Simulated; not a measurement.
# linear Pd chain: one bond drawn out

Aim: how does the conductance of a linear Pd chain fall as one bond is opened?

Calculated with an electronic-structure code; DFT PBE, plane waves, PAW; relaxation of a chain's period, in the first sound run; inputs show where later runs differ.

## 1. The starting structure

The cell holds 1 atom: 1 Pd. Its edges and angles: a = 7.500 Å, b = 7.500 Å, c = 2.585 Å, α = 90.0°, β = 90.0°, γ = 90.0°. Vacuum lies along a and b. The structure's axis is c.

## 2. The relaxed wire

Band widths follow the bond lengths, so the chain is relaxed first. The atoms and the third cell vector are free; the box across stays fixed as vacuum. Moments are seeded so that a magnetic state can form if it lies lower. A Fermi-Dirac smearing is set since the result may be a metal. The pressure printed is a third of the stress's trace over the whole box, vacuum included; only the stress along the axis is relaxed.

input.yaml reads:

```yaml
crystal:
  lattice:
    - [7.5, 0.0, 0.0]
    - [0.0, 7.5, 0.0]
    - [0.0, 0.0, 2.5854]
  atoms:
    - { symbol: Pd, position: [0.5, 0.5, 0.0], spin: 0.6 }
magnetization:
  spin_polarized: true
kpoints:
  mp_grid: { grid: [1, 1, 31] }
scf:
  occupations: { method: fermi_dirac, width: 0.05 }
hamiltonian:
  xc: pbe
relax:
  cell: { fix: [a, b, alpha, beta, gamma] }
  max_steps: 60
```

On the command line:

```bash
$ dft run input.yaml --threads 4 --pin off --max-ram 8192MiB --backend cpu --events-out ev --progress --plain --runs-dir out
```

Numbers of over 12 decimals in the logs are rounded to 6 here.

Output:

```text
Engine: dft, x86_64-unknown-linux-gnu
Pseudopotentials: kind: paw
Pseudopotential: Pd, paw, valence charge 18, recommended cutoff 420 eV (normal), Pd.paw
Functional definition: PBE
  parameter kappa = 0.804
  parameter beta = 0.066725
  exchange = pbe_x(kappa = kappa, mu = beta*pi^2/3)
  correlation = pbe_c(beta = beta)
Crystal: 1 atoms, lattice volume = 145.429 Å³
Basis set: ecut = 420 eV, 2857 PW (Γ), exchange–correlation on 108×108×36 points (8 copies of the dense FFT grid, shifted against one another)
Bands: 14, of which v1, the nominal top of the filled ones, is band 9 counted from 1 (8 counted from 0)
Symmetry: 16 space group operations
Space group: P4/mmm (ITA 123), of the structure as read, at distance tolerance 5.3e-5 Å
Magnetic group: BNS 123.339 (UNI 999), of the structure as read, at distance tolerance 5.3e-5 Å
k-points: 16 of 31
Non-local potential: Pd, projectors of the file, l = 0: 2, l = 1: 2, l = 2: 2, l = 3: 1
PAW form: soft (Blöchl's): semilocal exchange-correlation on the pseudo side does not see the compensation charge
PAW one-centre angular grid: Pd, 590 points (default); XC on 64 Gauss nodes
Initial density: superposition of atomic densities (neutral atoms: chi_scale 0, normalization atom)
Starting moments: Σ|m| = 0.6 μB on 1 of 1 site
Initial wavefunctions: pseudopotential atomic-orbital guess
Functional: x = pbe(κ = 0.804, μ = 0.219515), c = pbe(β = 0.066725)
SCF iter   1: F=—  HF=-6971.238205 eV  |F-HF|=—  |Δ(HF+E_count)|=         —  Δρ=3.14e-2 (↑3.14e-2 ↓2.40e-2)  dr2=5.43e0  dr2_m=6.77e-2  M=0.385 μB ∫|m|=0.390 μB  β_m=0.30  ethr=3.10e-3  ⟨swp⟩=4.7  Hψ=2227  notcnv=0
preconditioner: auto → LDOS  [metal: Δε(μ)=0.059 eV  Ē_g=5.386 eV  σ=0.050 eV  W_gap=0.27  n_scr=20 (ndim 8)  ℏωp=9.7 eV  f_vac=0.746  D(μ)=2.64/eV (n_scr^D=12)]
spin=Collinear: LDOS preconditioning applied to the charge; magnetization (m = ρ↑ − ρ↓) channel mixes plain (no charge-response kernel on spin).
SCF iter   2: F=—  HF=-6970.623255 eV  |F-HF|=—  |Δ(HF+E_count)|=   6.15e-1  Δρ=1.70e-2 (↑1.70e-2 ↓1.61e-2)  dr2=1.97e0  dr2_m=2.61e-2  M=0.437 μB ∫|m|=0.441 μB  β_m=0.30  ethr=3.10e-3  ⟨swp⟩=2.3  Hψ=1023  notcnv=0  defer=8
SCF iter   3: F=—  HF=-6970.295689 eV  |F-HF|=—  |Δ(HF+E_count)|=   3.28e-1  Δρ=7.78e-3 (↑4.25e-3 ↓7.78e-3)  dr2=1.16e-1  dr2_m=1.62e-2  M=0.558 μB ∫|m|=0.558 μB  β_m=1.00  ethr=3.10e-3  ⟨swp⟩=2.2  Hψ=753  notcnv=0  defer=8
SCF iter   4: F=—  HF=-6970.314214 eV  |F-HF|=—  |Δ(HF+E_count)|=   1.85e-2  Δρ=3.92e-3 (↑1.74e-3 ↓3.92e-3)  dr2=4.83e-2  dr2_m=3.72e-3  M=0.641 μB ∫|m|=0.641 μB  β_m=1.00  ethr=6.42e-4  ⟨swp⟩=2.5  Hψ=965  notcnv=0  defer=8
SCF iter   5: F=—  HF=-6970.309801 eV  |F-HF|=—  |Δ(HF+E_count)|=   4.41e-3  Δρ=1.44e-3 (↑1.44e-3 ↓1.15e-3)  dr2=3.10e-3  dr2_m=4.27e-4  M=0.674 μB ∫|m|=0.675 μB  β_m=1.00  ethr=2.68e-4  ⟨swp⟩=2.5  Hψ=804  notcnv=0  defer=12
SCF iter   6: F=—  HF=-6970.315909 eV  |F-HF|=—  |Δ(HF+E_count)|=   6.11e-3  Δρ=3.87e-4 (↑3.87e-4 ↓3.19e-4)  dr2=1.60e-4  dr2_m=1.27e-4  M=0.691 μB ∫|m|=0.692 μB  β_m=0.30  ethr=1.72e-5  ⟨swp⟩=2.6  Hψ=782  notcnv=0  defer=12
Mixer restart at iter 6: flushing history
spin-set hold released at iteration 6 (site moments contracting): the magnetisation degrees of freedom join the quasi-Newton model from the next iteration; the mixer history was flushed
SCF iter   7: F=—  HF=-6970.317359 eV  |F-HF|=—  |Δ(HF+E_count)|=   1.45e-3  Δρ=3.47e-4 (↑3.47e-4 ↓3.21e-4)  dr2=5.80e-5  dr2_m=1.31e-4  M=0.695 μB ∫|m|=0.696 μB  β_m=0.65  ethr=8.90e-7  ⟨swp⟩=2.2  Hψ=623  notcnv=0  defer=12
SCF iter   8: F=—  HF=-6970.318908 eV  |F-HF|=—  |Δ(HF+E_count)|=   1.55e-3  Δρ=1.44e-4 (↑1.44e-4 ↓1.37e-4)  dr2=3.16e-6  dr2_m=2.47e-5  M=0.707 μB ∫|m|=0.708 μB  β_m=0.78  ethr=3.22e-7  ⟨swp⟩=2.0  Hψ=877  notcnv=0  defer=12
SCF iter   9: F=—  HF=-6970.318814 eV  |F-HF|=—  |Δ(HF+E_count)|=   9.39e-5  Δρ=9.66e-5 (↑3.21e-5 ↓9.66e-5)  dr2=1.49e-5  dr2_m=3.91e-6  M=0.709 μB ∫|m|=0.710 μB  β_m=0.76  ethr=1.76e-8  ⟨swp⟩=2.0  Hψ=856  notcnv=0  defer=12
SCF iter  10: F=—  HF=-6970.318812 eV  |F-HF|=—  |Δ(HF+E_count)|=   1.42e-6  Δρ=1.24e-5 (↑6.28e-6 ↓1.24e-5)  dr2=2.00e-7  dr2_m=9.16e-8  M=0.709 μB ∫|m|=0.710 μB  β_m=0.88  ethr=1.76e-8  ⟨swp⟩=2.0  Hψ=692  notcnv=0  defer=12
SCF iter  11: F=—  HF=-6970.318813 eV  |F-HF|=—  |Δ(HF+E_count)|=   3.24e-7  Δρ=5.32e-6 (↑3.36e-6 ↓5.32e-6)  dr2=3.14e-8  dr2_m=1.69e-8  M=0.709 μB ∫|m|=0.710 μB  β_m=0.94  ethr=5.56e-10  ⟨swp⟩=4.0  Hψ=1304  notcnv=0
SCF iter  12: F=-6970.318813 eV  HF=-6970.318813 eV  |F-HF|=1.26e-9  |Δ(HF+E_count)|=   4.60e-8  Δρ=1.05e-6 (↑5.23e-7 ↓1.05e-6)  dr2=2.06e-9  dr2_m=4.41e-10  M=0.709 μB ∫|m|=0.710 μB  ethr=1.74e-10  ⟨swp⟩=3.7  Hψ=1181  notcnv=0
SCF 1 converged in 12 iterations: F = -6970.318813 eV  dr2 = 2.06e-9
  greatest PAW one-centre occupation: 1.000 electrons in one spin orbital (limit 2), on the Pd atom at site 0 (counted from 0), in its partial waves of l = 0
relax step   1: F+E_penalty+E_count = -6970.31881275 eV  Δ(F+E_penalty+E_count) = +0.000e0 eV  max|allowed force component| = 0.000e0 eV/Å  Δτ_max = 0.0000 Å  P = -0.748 GPa  Ω = 145.429 Å³  fix = [a, b, alpha, beta, gamma]  reactions: a -0.120, b -0.120 GPa  (12 SCF iters, dr2 threshold 1.00e-7 eV, accepted)
Crystal: 1 atoms, lattice volume = 140.523 Å³
Basis set: ecut = 420 eV, 2753 PW (Γ), exchange–correlation on 108×108×36 points (8 copies of the dense FFT grid, shifted against one another)
Initial density: handed on by an earlier stage of this run
Starting moments: Σ|m| = 0.6 μB on 1 of 1 site; this step starts from the density that it was given
Initial wavefunctions: those handed on with the density
iter 1 solved again at ethr=1.40e-4 eV; its pass at ethr=3.10e-3 eV (dr2=2.52e-2 eV) is discarded
SCF iter   1: F=—  HF=-6970.370181 eV  |F-HF|=—  |Δ(HF+E_count)|=         —  Δρ=2.03e-3 (↑1.64e-3 ↓2.03e-3)  dr2=2.48e-2  dr2_m=1.09e-4  M=0.703 μB ∫|m|=0.703 μB  β_m=0.30  ethr=1.40e-4  ⟨swp⟩=1.0  Hψ=2798  notcnv=0
preconditioner: auto → LDOS  [metal: Δε(μ)=0.019 eV  Ē_g=6.900 eV  σ=0.050 eV  W_gap=0.09  n_scr=20 (ndim 8)  ℏωp=9.9 eV  f_vac=0.724  D(μ)=2.15/eV (n_scr^D=8)]
spin=Collinear: LDOS preconditioning applied to the charge; magnetization (m = ρ↑ − ρ↓) channel mixes plain (no charge-response kernel on spin).
SCF iter   2: F=—  HF=-6970.367259 eV  |F-HF|=—  |Δ(HF+E_count)|=   2.92e-3  Δρ=1.20e-3 (↑8.66e-4 ↓1.20e-3)  dr2=8.44e-3  dr2_m=6.08e-5  M=0.702 μB ∫|m|=0.702 μB  β_m=0.48  ethr=1.38e-4  ⟨swp⟩=2.0  Hψ=576  notcnv=0
[...]
SCF iter   5: F=—  HF=-6970.377584 eV  |F-HF|=—  |Δ(HF+E_count)|=   7.24e-4  Δρ=9.29e-4 (↑9.29e-4 ↓7.97e-4)  dr2=3.47e-5  dr2_m=9.24e-4  M=0.445 μB ∫|m|=0.445 μB  β_m=0.19  ethr=5.55e-7  ⟨swp⟩=2.2  Hψ=818  notcnv=0
SCF iter   6: F=—  HF=-6970.378361 eV  |F-HF|=—  |Δ(HF+E_count)|=   7.77e-4  Δρ=7.08e-4 (↑7.08e-4 ↓6.90e-4)  dr2=1.70e-6  dr2_m=6.07e-4  M=0.393 μB ∫|m|=0.393 μB  β_m=0.22  ethr=1.93e-7  ⟨swp⟩=2.0  Hψ=896  notcnv=0
SCF iter   7: F=—  HF=-6970.378793 eV  |F-HF|=—  |Δ(HF+E_count)|=   4.33e-4  Δρ=4.81e-4 (↑4.81e-4 ↓4.17e-4)  dr2=7.23e-5  dr2_m=2.02e-4  M=0.341 μB ∫|m|=0.342 μB  β_m=0.66  ethr=9.42e-9  ⟨swp⟩=3.5  Hψ=1219  notcnv=0
SCF iter   8: F=—  HF=-6970.379080 eV  |F-HF|=—  |Δ(HF+E_count)|=   2.86e-4  Δρ=3.67e-4 (↑3.67e-4 ↓2.67e-4)  dr2=8.63e-5  dr2_m=2.24e-5  M=0.169 μB ∫|m|=0.170 μB  β_m=0.83  ethr=9.42e-9  ⟨swp⟩=3.8  Hψ=1266  notcnv=0
SCF iter   9: F=—  HF=-6970.379175 eV  |F-HF|=—  |Δ(HF+E_count)|=   9.52e-5  Δρ=1.63e-4 (↑9.24e-5 ↓1.63e-4)  dr2=9.23e-6  dr2_m=1.96e-5  M=0.205 μB ∫|m|=0.206 μB  β_m=0.81  ethr=9.42e-9  ⟨swp⟩=3.0  Hψ=1069  notcnv=0
SCF iter  10: F=—  HF=-6970.379252 eV  |F-HF|=—  |Δ(HF+E_count)|=   7.70e-5  Δρ=1.18e-4 (↑5.72e-5 ↓1.18e-4)  dr2=5.89e-6  dr2_m=8.58e-6  M=0.241 μB ∫|m|=0.242 μB  β_m=0.91  ethr=9.42e-9  ⟨swp⟩=3.2  Hψ=976  notcnv=0
SCF iter  11: F=—  HF=-6970.379276 eV  |F-HF|=—  |Δ(HF+E_count)|=   2.40e-5  Δρ=3.12e-5 (↑4.39e-6 ↓3.12e-5)  dr2=8.23e-7  dr2_m=3.22e-7  M=0.267 μB ∫|m|=0.267 μB  β_m=0.95  ethr=9.42e-9  ⟨swp⟩=2.9  Hψ=838  notcnv=0
SCF iter  12: F=—  HF=-6970.379275 eV  |F-HF|=—  |Δ(HF+E_count)|=   7.46e-7  Δρ=2.23e-5 (↑1.91e-5 ↓2.23e-5)  dr2=2.58e-8  dr2_m=5.23e-7  M=0.275 μB ∫|m|=0.276 μB  β_m=0.98  ethr=5.56e-10  ⟨swp⟩=3.0  Hψ=1751  notcnv=0
iter 13 did not close the SCF: its close was put off for a magnetic moment that had not settled (scf_convergence_deferred on its scf_iter line)
SCF iter  13: F=-6970.379276 eV  HF=-6970.379276 eV  |F-HF|=6.16e-9  |Δ(HF+E_count)|=   1.13e-6  Δρ=3.68e-6 (↑3.68e-6 ↓3.63e-6)  dr2=6.46e-10  dr2_m=1.64e-8  M=0.271 μB ∫|m|=0.271 μB  β_m=0.99  ethr=1.43e-10  ⟨swp⟩=4.6  Hψ=1422  notcnv=0
SCF iter  14: F=-6970.379276 eV  HF=-6970.379276 eV  |F-HF|=4.82e-11  |Δ(HF+E_count)|=   3.60e-8  Δρ=3.27e-7 (↑3.17e-7 ↓3.27e-7)  dr2=1.55e-11  dr2_m=1.19e-10  M=0.270 μB ∫|m|=0.270 μB  ethr=3.59e-12  ⟨swp⟩=1.0  Hψ=1572  notcnv=0
SCF 3 converged in 14 iterations: F = -6970.379276 eV  dr2 = 1.55e-11
relax step   3: F+E_penalty+E_count = -6970.37927649 eV  Δ(F+E_penalty+E_count) = -1.341e-2 eV  max|allowed force component| = 0.000e0 eV/Å  Δτ_max = 0.0000 Å  P = -0.080 GPa  Ω = 136.010 Å³  energy of the carried Pulay correction = +7.956e-4 eV  fix = [a, b, alpha, beta, gamma]  reactions: a -0.134, b -0.134 GPa  (14 SCF iters, dr2 threshold 1.00e-7 eV, accepted)
Initial wavefunctions: pseudopotential atomic-orbital guess (no wavefunctions were taken with the density)
iter 1 solved again at ethr=1.46e-7 eV; its pass at ethr=3.10e-3 eV (dr2=2.64e-5 eV) is discarded
SCF iter   1: F=—  HF=-6970.378174 eV  |F-HF|=—  |Δ(HF+E_count)|=         —  Δρ=7.22e-5 (↑7.22e-5 ↓6.56e-5)  dr2=4.30e-6  dr2_m=2.19e-8  M=0.270 μB ∫|m|=0.270 μB  β_m=0.30  ethr=1.46e-7  ⟨swp⟩=3.2  Hψ=3702  notcnv=0
preconditioner: auto → LDOS  [metal: Δε(μ)=0.119 eV  Ē_g=7.272 eV  σ=0.050 eV  W_gap=0.46  n_scr=20 (ndim 8)  ℏωp=10.1 eV  f_vac=0.721  D(μ)=2.68/eV (n_scr^D=20)]
spin=Collinear: LDOS preconditioning applied to the charge; magnetization (m = ρ↑ − ρ↓) channel mixes plain (no charge-response kernel on spin).
SCF iter   2: F=—  HF=-6970.378177 eV  |F-HF|=—  |Δ(HF+E_count)|=   3.12e-6  Δρ=4.89e-5 (↑4.89e-5 ↓4.32e-5)  dr2=1.92e-6  dr2_m=1.97e-8  M=0.270 μB ∫|m|=0.270 μB  β_m=0.54  ethr=2.39e-8  ⟨swp⟩=2.1  Hψ=680  notcnv=0
SCF iter   3: F=—  HF=-6970.378177 eV  |F-HF|=—  |Δ(HF+E_count)|=   7.31e-7  Δρ=9.17e-6 (↑9.17e-6 ↓8.05e-6)  dr2=7.21e-8  dr2_m=1.82e-9  M=0.270 μB ∫|m|=0.270 μB  β_m=0.60  ethr=1.06e-8  ⟨swp⟩=2.7  Hψ=749  notcnv=0
SCF iter   4: F=—  HF=-6970.378178 eV  |F-HF|=—  |Δ(HF+E_count)|=   1.69e-7  Δρ=1.57e-6 (↑1.57e-6 ↓1.50e-6)  dr2=7.07e-9  dr2_m=3.03e-10  M=0.270 μB ∫|m|=0.270 μB  β_m=0.78  ethr=4.01e-10  ⟨swp⟩=2.7  Hψ=764  notcnv=0
SCF iter   5: F=—  HF=-6970.378178 eV  |F-HF|=—  |Δ(HF+E_count)|=   2.75e-8  Δρ=3.81e-7 (↑3.81e-7 ↓1.99e-7)  dr2=4.17e-10  dr2_m=5.16e-11  M=0.270 μB ∫|m|=0.270 μB  β_m=0.85  ethr=3.93e-11  ⟨swp⟩=2.1  Hψ=628  notcnv=0
SCF iter   6: F=—  HF=-6970.378178 eV  |F-HF|=—  |Δ(HF+E_count)|=   5.64e-8  Δρ=1.54e-7 (↑1.54e-7 ↓9.66e-8)  dr2=2.56e-11  dr2_m=1.27e-11  M=0.270 μB ∫|m|=0.270 μB  β_m=0.92  ethr=2.32e-12  ⟨swp⟩=2.0  Hψ=597  notcnv=0
SCF iter   7: F=-6970.378178 eV  HF=-6970.378178 eV  |F-HF|=1.82e-12  |Δ(HF+E_count)|=  2.91e-11  Δρ=6.76e-8 (↑6.76e-8 ↓6.65e-8)  dr2=1.44e-12  dr2_m=4.34e-12  M=0.270 μB ∫|m|=0.270 μB  ethr=1.00e-12  ⟨swp⟩=5.0  Hψ=1627  notcnv=0
SCF 4 converged in 7 iterations: F = -6970.378178 eV  dr2 = 1.44e-12
relax step   4: F+E_penalty+E_count = -6970.37817762 eV  Δ(F+E_penalty+E_count) = +1.099e-3 eV  max|allowed force component| = 0.000e0 eV/Å  Δτ_max = 0.0000 Å  P = -0.076 GPa  Ω = 136.010 Å³  fix = [a, b, alpha, beta, gamma]  reactions: a -0.131, b -0.131 GPa  stress off target by 3.42e-2 GPa on what of the cell is left free  SCF on the basis re-selected at this cell (its energy is not comparable with the rows above)  (7 SCF iters)
basis re-selected at this cell: Δ(F+E_penalty+E_count) = +1.099e-3 eV, ΔP = +0.004 GPa vs the last step (what re-selecting the basis moved, of the pressure what is left beyond the Pulay correction that the steps carried, after the strain that the cell walked since its last selection, with what the two solves' SCF thresholds leave and, on support functions, any second-order correction that the steps lacked; it is no measure of the basis error at this ecutwfc). This SCF's stress stands 3.42e-2 GPa from its target on what of the cell is left free (relax.cell.stress_tol is 5.00e-2 GPa) and its largest allowed force component is 0.00e0 eV/Å (relax.f_tol is 1.00e-2 eV/Å): [rest of the remark cut]
SCF converged after 7 iterations
Magnetization: 0.2697 μB (9.1349 up, 8.8651 down)
Absolute magnetization: 0.2703 μB (∫|ρ↑−ρ↓|, with the PAW one-centre terms)
Spin contamination: 0.0012 ħ² per cell (⟨S²⟩ above its minimum at these occupations)
Per-site moments (μB) at R_I (Å): [(0.237015, 0.997404)]
Free energy (F): -6970.378178 eV
Harris-Foulkes:  -6970.378178 eV  (|F-HF|=1.82e-12)
Internal energy: -6970.356103 eV  (E = F + TS)
E sigma→0 (E₀):  -6970.367140 eV
Entropy (-TS):   -0.022075 eV (-22.075 meV/atom)
Fermi energy:    -2.642310 eV
--- Per-component energies (eV) ---
  E_band       = -523.753813
  E_kinetic    = 514.745258
  E_local      = -5718.898396  (includes V_loc(G=0)·N_el)
  E_nonlocal   = 219.584720
  E_hartree    = 2500.481233
  E_xc         = -165.853786
  E_vxc        = -207.531551  (∫ρ·V_xc dr)
  E_paw        = -3752.208108  (= ΣΔE_a)
  E_vpaw       = -332.616467  (= ΣTr[D̂ρ^β])
  E_aug_tail   = 0.000212  (compensation charges beyond the density's cutoff)
  E_ewald      = -568.207235
  E_smearing   = -0.022075  (= −TS)
  E_closure    = 0.000000  (closes the sum)
  Σ components = -6970.378178   (vs F -6970.378178, Δ=0.00e0)
--- Forces (eV/Å), atoms counted from 1 ---
  atom   1  Pd     0.00000000     0.00000000     0.00000000
  max |Σ_I F_I| component: 1.77e-28 eV/Å
--- Stress (GPa, compression-positive) ---
       -0.130862       0.000000       0.000000
        0.000000      -0.130862       0.000000
        0.000000       0.000000       0.034159
  P = ⅓ Tr σ = -0.0759 GPa (-0.759 kbar)
--- Relaxed structure (3 steps of the walk, 3 accepted, 1 SCFs on fresh bases) ---
  F+E_penalty+E_count = -6970.37817762 eV   max|allowed force component| = 0.000e0 eV/Å   (the final SCF, on the basis selected at the relaxed cell)
  cell:  # Å, volume = 136.0096 Å³
    - [7.5, 0.0, 0.0]
    - [0.0, 7.5, 0.0]
    - [0.0, 0.0, 2.417948]
  atoms:
    - { symbol: Pd, position: [0.5, 0.5, 0.0] }
```

It took 1.9 s on 4 threads of AMD EPYC 9R45, shared host; peak memory 0.46 GiB; 6.6 s of CPU time.

Step by step:

```csv
step,energy less that of the first step (eV),largest force component (eV/Å),pressure (GPa),volume (Å³)
1,0.0000,0.0000,-0.75,145.43
2,-0.0471,0.0000,-0.41,140.52
3,-0.0605,0.0000,-0.08,136.01
4*,-0.0594,0.0000,-0.08,136.01
```

Relaxation steps marked * repeat the geometry before them on a plane-wave basis chosen anew for their cell, so energy and pressure can jump there.

```csv
cell as run,before,after,change
c (Å),2.585,2.418,-6.5 %
```

Final coordinates:

```
Pd
1.0
     7.50000    0.00000    0.00000
     0.00000    7.50000    0.00000
     0.00000    0.00000    2.41795
Pd
1
Direct
  0.50000 0.50000 0.00000
```

Numbers from this step:

```yaml
energy_at_zero_smearing: -6970.3671 eV
total_moment: 0.2697 μB
absolute_moment: 0.2703 μB
cell_length_along_the_wire: 2.418 Å
```

Site moment by atom:

```csv
atom,site moment (μB)
Pd1,0.237
```

The cell's length comes to 2.418 Å with an absolute moment of 0.27 μB a cell.

[end of part 1 of 5]

[Logs are printed without paths, hosts, clocks, repeated set-up lines and the standing remarks that a program may print on its own settings, such as how far it seeks lower states.]

[Hosts, paths, dates, database ids (printed as entryN), source tags and the programs' standing remarks are cut or masked in the printed files.]
